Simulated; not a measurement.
# Simulated STM of Ag(100)-(2x1)-S, hollow site, part 3 of 3

What would an STM show on Ag(100)-(2x1)-S, hollow site at several biases?

Plane-wave DFT, PBE-D3(BJ), built-in PAW (the session's first sound run).

So far, work function, upper face (eV): step 2 (relaxation) 5.62; step 3 (band densities for the images) 5.52.

## (4) The same run with other settings

Level of this step: plane-wave DFT, PBE-D3(BJ), built-in PAW; Tersoff-Hamann images.

A run with a changed input: it repeats the earlier run that gave the images with kpoints.mp_grid.grid from [10, 20, 1] to [3, 5, 1]; its output block differs too.

Contents of input.yaml:

```yaml
crystal:
  lattice:
    - [5.7841334701, 0.0, 0.0]
    - [0.0, 2.8920667351, 0.0]
    - [0.0, 0.0, 24.6574897372]
  atoms:
    - { symbol: Ag, position: [0.25, 0.5, 0.3447228445] }
    - { symbol: Ag, position: [0.75, 0.5, 0.3447228445] }
    - { symbol: Ag, position: [0.0, 0.0, 0.4276591053] }
    - { symbol: Ag, position: [0.5, 0.0, 0.4276591053] }
    - { symbol: Ag, position: [0.25, 0.5, 0.5090940791] }
    - { symbol: Ag, position: [0.75, 0.5, 0.5111772641] }
    - { symbol: Ag, position: [-0.0086049929, 0.0, 0.5940324986] }
    - { symbol: Ag, position: [0.5086049929, 0.0, 0.5940324986] }
    - { symbol: S, position: [0.25, 0.5, 0.6558742322] }
kpoints:
  mp_grid: { grid: [3, 5, 1] }
hamiltonian:
  xc: pbe
  dispersion: d3bj
scf:
  occupations: { method: fermi_dirac, width: 0.05 }
  convergence: { dr2_threshold: 1.0e-09 }
  n_extra_bands: 20
efield:
  axis: 3
  dipole_correction: true
  ramp_position: 0.97
  ramp_width: 0.06
output:
  band_densities: [{ e_range: [-0.7, 0] }, { e_range: [0, 0.7] }]
  write_potential: true
  write_density: true
  volumetric_format: npy
```

Started as:

```console
$ dft run input.yaml --threads 4 --pin off --max-ram 6144MiB --backend cpu --events-out ev --progress --plain --runs-dir out
```

Numbers of over 12 decimals in the logs are rounded to 6 here.

The program printed:

```text
[...]
Crystal: 9 atoms, lattice volume = 412.473 Å³
Basis set: ecut = 420 eV, 8085 PW (Γ)
Bands: 99, of which v1, the nominal top of the filled ones, is band 79 counted from 1 (78 counted from 0)
Symmetry: 4 space group operations
[...]
k-points: 6 of 15
[...]
SCF iter   1: F=—  HF=-61628.751081 eV  |F-HF|=—  |Δ(HF+E_count)|=         —  Δρ=3.43e-3  dr2=1.12e-1  ethr=1.77e-3  p=-0.140 e·Å  D=-6.15e-2 V/Å  ΔV_dip=1.52 eV  dr2_dipole=4.00e-4  V_vac-E_F(+/−)=5.67/4.15 eV  ⟨swp⟩=7.2  Hψ=2497  notcnv=0  defer=45
[...]
SCF iter  10: F=-61628.743714 eV  HF=-61628.743714 eV  |F-HF|=1.72e-9  |Δ(HF+E_count)|=   5.74e-9  Δρ=3.64e-7  dr2=8.52e-10  ethr=1.00e-12  p=-0.143 e·Å  D=-6.27e-2 V/Å  ΔV_dip=1.55 eV  dr2_dipole=2.47e-10  V_vac-E_F(+/−)=5.74/4.19 eV  ⟨swp⟩=17.2  Hψ=2588  notcnv=0
SCF 1 converged in 10 iterations: F = -61628.743714 eV  dr2 = 8.52e-10
[...]
SCF converged after 10 iterations
Free energy (F): -61628.743714 eV
[...]
Internal energy: -61628.714124 eV  (E = F + TS)
E sigma→0 (E₀):  -61628.728919 eV
Entropy (-TS):   -0.029590 eV (-3.288 meV/atom)
Fermi energy:    2.926975 eV
Dipole field:    D = -0.062704 V/Å  (p = -0.142932 e·Å, saw-weighted, corrected)
Work function:   Φ+ = 5.7379 eV   Φ− = 4.1918 eV
[...]
--- Band table (eV; the first three rows and the last of 6) ---
  k-point 0: bands = [... 75 lower, 0.3198, 1.0790, 1.2041, 2.4890, 2.4987, 2.9973, 3.0813, 4.2618, ... 16 higher]
  k-point 1: bands = [... 75 lower, 1.0449, 1.5173, 2.2317, 2.7521, 3.4059, 3.4083, 4.1001, 4.4600, ... 16 higher]
  k-point 2: bands = [... 75 lower, 1.0984, 2.2169, 2.5226, 4.1983, 4.8549, 5.1321, 5.4332, 6.2697, ... 16 higher]
  k-point 5: bands = [... 75 lower, 1.5653, 2.0450, 2.8672, 3.1567, 4.5326, 4.9944, 5.7783, 6.3035, ... 16 higher]
--- Band densities, each state counted as filled ---
  window                                       electrons  max residual (eV)  cut levels
  e_range: [-0.7, 0]                            2.933333             3.8e-6           0
  e_range: [0, 0.7]                             1.866667             2.8e-5           0
```

Wall time 7.4 s (4 threads of Arm Neoverse V2, shared host); peak memory 1.1 GiB; 28 s of CPU time.

```
                      quantity  this run  earlier run  difference
work function, upper face (eV)     5.738        5.518        0.22
work function, lower face (eV)     4.192        4.250      -0.058
 dipole along the normal (e·Å)   -0.1429      -0.1172      -0.026
decay constant at -0.7 V (Å⁻¹)     1.358        1.355      0.0025
decay constant at +0.7 V (Å⁻¹)     1.380        1.273        0.11
```

What moves beyond 0.01 in its unit (for the dipole 0.5 % and 5e-5 e·Å): dipole along the normal (-0.0257 e·Å), work function, upper face (+0.22 eV), decay constant at +0.7 V (+0.107 Å⁻¹) and work function, lower face (-0.0583 eV).

The change shows in the results, which are not taken further.

## (5) A changed input: basis.ecutrho_ratio = 6 and accuracy = "medium"

Another changed input: it repeats the earlier run that gave the images with basis.ecutrho_ratio to 6 and accuracy to medium; its output block differs too.

Edit input.yaml of step 4 so:

```diff
@@ -16,3 +16,3 @@
 kpoints:
-  mp_grid: { grid: [3, 5, 1] }
+  mp_grid: { grid: [10, 20, 1] }
 hamiltonian:
@@ -34 +34,4 @@
   volumetric_format: npy
+basis:
+  ecutrho_ratio: 6
+accuracy: medium
```

The program printed:

```text
[...]
Crystal: 9 atoms, lattice volume = 412.473 Å³
Basis set: ecut = 420 eV, 8085 PW (Γ)
Bands: 99, of which v1, the nominal top of the filled ones, is band 79 counted from 1 (78 counted from 0)
Symmetry: 4 space group operations
[...]
k-points: 66 of 200
[...]
SCF iter   1: F=—  HF=-61628.830534 eV  |F-HF|=—  |Δ(HF+E_count)|=         —  Δρ=2.56e-3  dr2=5.24e-1  ethr=1.77e-3  p=-0.140 e·Å  D=-6.15e-2 V/Å  ΔV_dip=1.52 eV  dr2_dipole=2.53e-1  V_vac-E_F(+/−)=5.57/4.05 eV  ⟨swp⟩=7.5  Hψ=28241  notcnv=0  defer=501
[...]
SCF iter  10: F=-61628.814194 eV  HF=-61628.814194 eV  |F-HF|=4.95e-10  |Δ(HF+E_count)|=   1.36e-9  Δρ=2.14e-7  dr2=2.55e-10  ethr=1.00e-12  p=-0.117 e·Å  D=-5.14e-2 V/Å  ΔV_dip=1.27 eV  dr2_dipole=3.34e-12  V_vac-E_F(+/−)=5.52/4.25 eV  ⟨swp⟩=16.3  Hψ=28475  notcnv=0
SCF 1 converged in 10 iterations: F = -61628.814194 eV  dr2 = 2.55e-10
[...]
SCF converged after 10 iterations
Free energy (F): -61628.814194 eV
[...]
Internal energy: -61628.791307 eV  (E = F + TS)
E sigma→0 (E₀):  -61628.802750 eV
Entropy (-TS):   -0.022887 eV (-2.543 meV/atom)
Fermi energy:    3.010368 eV
Dipole field:    D = -0.051418 V/Å  (p = -0.117205 e·Å, saw-weighted, corrected)
Work function:   Φ+ = 5.5178 eV   Φ− = 4.2500 eV
[...]
--- Band table (eV; the first three rows and the last of 66) ---
  k-point 0: bands = [... 75 lower, 0.3003, 0.9375, 1.1620, 2.5455, 2.5803, 3.0176, 3.1822, 4.2887, ... 16 higher]
  k-point 1: bands = [... 75 lower, 0.4098, 0.9794, 1.2728, 2.6206, 2.6528, 3.0939, 3.2794, 4.3352, ... 16 higher]
  k-point 2: bands = [... 75 lower, 0.5900, 1.0803, 1.5459, 2.8226, 2.8523, 3.3073, 3.5617, 3.7616, ... 16 higher]
  k-point 65: bands = [... 75 lower, 2.2940, 3.7291, 3.8116, 3.9240, 3.9403, 4.9522, 5.1170, 5.8209, ... 16 higher]
--- Band densities, each state counted as filled ---
  window                                       electrons  max residual (eV)  cut levels
  e_range: [-0.7, 0]                            1.910000             4.3e-6           0
  e_range: [0, 0.7]                             1.860000             9.1e-5           0
```

The job ended after 80 s (4 threads; peak memory 3 GiB; 5.3 min of CPU time).

Tip height over the top atom over a1 and a2. Constant current at the density 9.819e-05 e/Å^3, sample bias +0.7 V.

Ten even steps from '_' (1.62 Å) to '@' (2.87 Å):
```
++**##%%%%%%@@%%%%%%##**++==::..__________..::==
++**##%%%%@@@@@@%%%%##**++==::..__________..::==
++**##%%%%@@@@@@%%%%##**++==::..__________..::==
++**##%%%%@@@@@@%%%%##**++==::..__________..::==
++####%%@@@@@@@@@@%%####++==--..__________..--==
**##%%%%@@@@@@@@@@%%%%##**==--..__________..--==
**##%%%%@@@@@@@@@@%%%%##**==--..__________..--==
**##%%%%@@@@@@@@@@%%%%##**==--..__________..--==
**##%%@@@@@@@@@@@@@@%%##**++--::__________::--++
**##%%@@@@@@@@@@@@@@%%##**++--::__________::--++
**##%%@@@@@@@@@@@@@@%%##**++--::__________::--++
**##%%@@@@@@@@@@@@@@%%##**++--::__________::--++
**##%%@@@@@@@@@@@@@@%%##**++--::__________::--++
**##%%@@@@@@@@@@@@@@%%##**++--::__________::--++
**##%%@@@@@@@@@@@@@@%%##**++--::__________::--++
**##%%%%@@@@@@@@@@%%%%##**==--..__________..--==
**##%%%%@@@@@@@@@@%%%%##**==--..__________..--==
**##%%%%@@@@@@@@@@%%%%##**==--..__________..--==
++####%%@@@@@@@@@@%%####++==--..__________..--==
++**##%%%%@@@@@@%%%%##**++==::..__________..::==
++**##%%%%@@@@@@%%%%##**++==::..__________..::==
++**##%%%%@@@@@@%%%%##**++==::..__________..::==
++**##%%%%%%@@%%%%%%##**++==::..__________..::==
++**##%%%%%%@@%%%%%%##**++==::..__________..::==
```
Columns: a1 from 0 to 0.958; rows upwards: a2 from 0 to 0.958.

```
                                      quantity  this run  earlier run  difference
                work function, upper face (eV)     5.518        5.518     -1.3e-6
                work function, lower face (eV)     4.250        4.250     -7.1e-5
                 dipole along the normal (e·Å)   -0.1172      -0.1172     -6.6e-6
                decay constant at -0.7 V (Å⁻¹)     1.355        1.355      3.2e-5
                decay constant at +0.7 V (Å⁻¹)     1.273        1.273     -3.6e-5
corrugation at +0.7 V, setpoint from 2.5 Å (Å)     1.246        1.245      6.1e-4
```

Nothing in the table moves by 0.01 in its unit (for the dipole 0.5 % and 5e-5 e·Å).

## (6) What came out

| Item | Value |
| --- | --- |
| work function | 5.52 eV |
| filled states, sample bias -0.2 V, setpoint the mean density at 4 Å | corrugation 1.0 Å, highest over S |
| filled states, sample bias -0.7 V, setpoint the mean density at 4 Å | corrugation 0.98 Å, highest over S |
| filled states, sample bias -1.5 V, setpoint the mean density at 4 Å | corrugation 0.96 Å, highest over S |
| empty states, sample bias +0.2 V, setpoint the mean density at 2.5 Å | corrugation 1.2 Å, highest over S |
| empty states, sample bias +0.2 V, setpoint the mean density at 4 Å | corrugation 0.69 Å, highest over S |
| empty states, sample bias +0.7 V, setpoint the mean density at 2.5 Å | corrugation 1.2 Å, highest over S |
| empty states, sample bias +0.7 V, setpoint the mean density at 4 Å | corrugation 0.87 Å, highest over S |
| empty states, sample bias +1.5 V, setpoint the mean density at 2.5 Å | corrugation 1.3 Å, highest over S |
| empty states, sample bias +1.5 V, setpoint the mean density at 4 Å | corrugation 0.87 Å, highest over S |

What this shows: The bright spots lie over S in the filled states and over S in the empty states, with corrugations from 0.69 to 1.3 Å. Between 3 and 5 Å the density falls as exp(−2κz) with κ from 1.23 to 1.41 Å⁻¹, so the current drops by a factor of 12 to 17 per ångström. The Tersoff-Hamann model takes an s-wave tip and leaves out forces between tip and sample. Images nearer than 3 Å are at the edge of what it can describe. The in-plane cell was held at the value typed in, not relaxed. Spin-orbit coupling is left out, which matters for the bands of elements this heavy.

[Logs are printed without paths, hosts, clocks, repeated set-up lines and the standing remarks that a program may print on its own settings, such as how far it seeks lower states.]

[Hosts, paths, dates, database ids (printed as entryN), source tags and the programs' standing remarks are cut or masked in the printed files.]
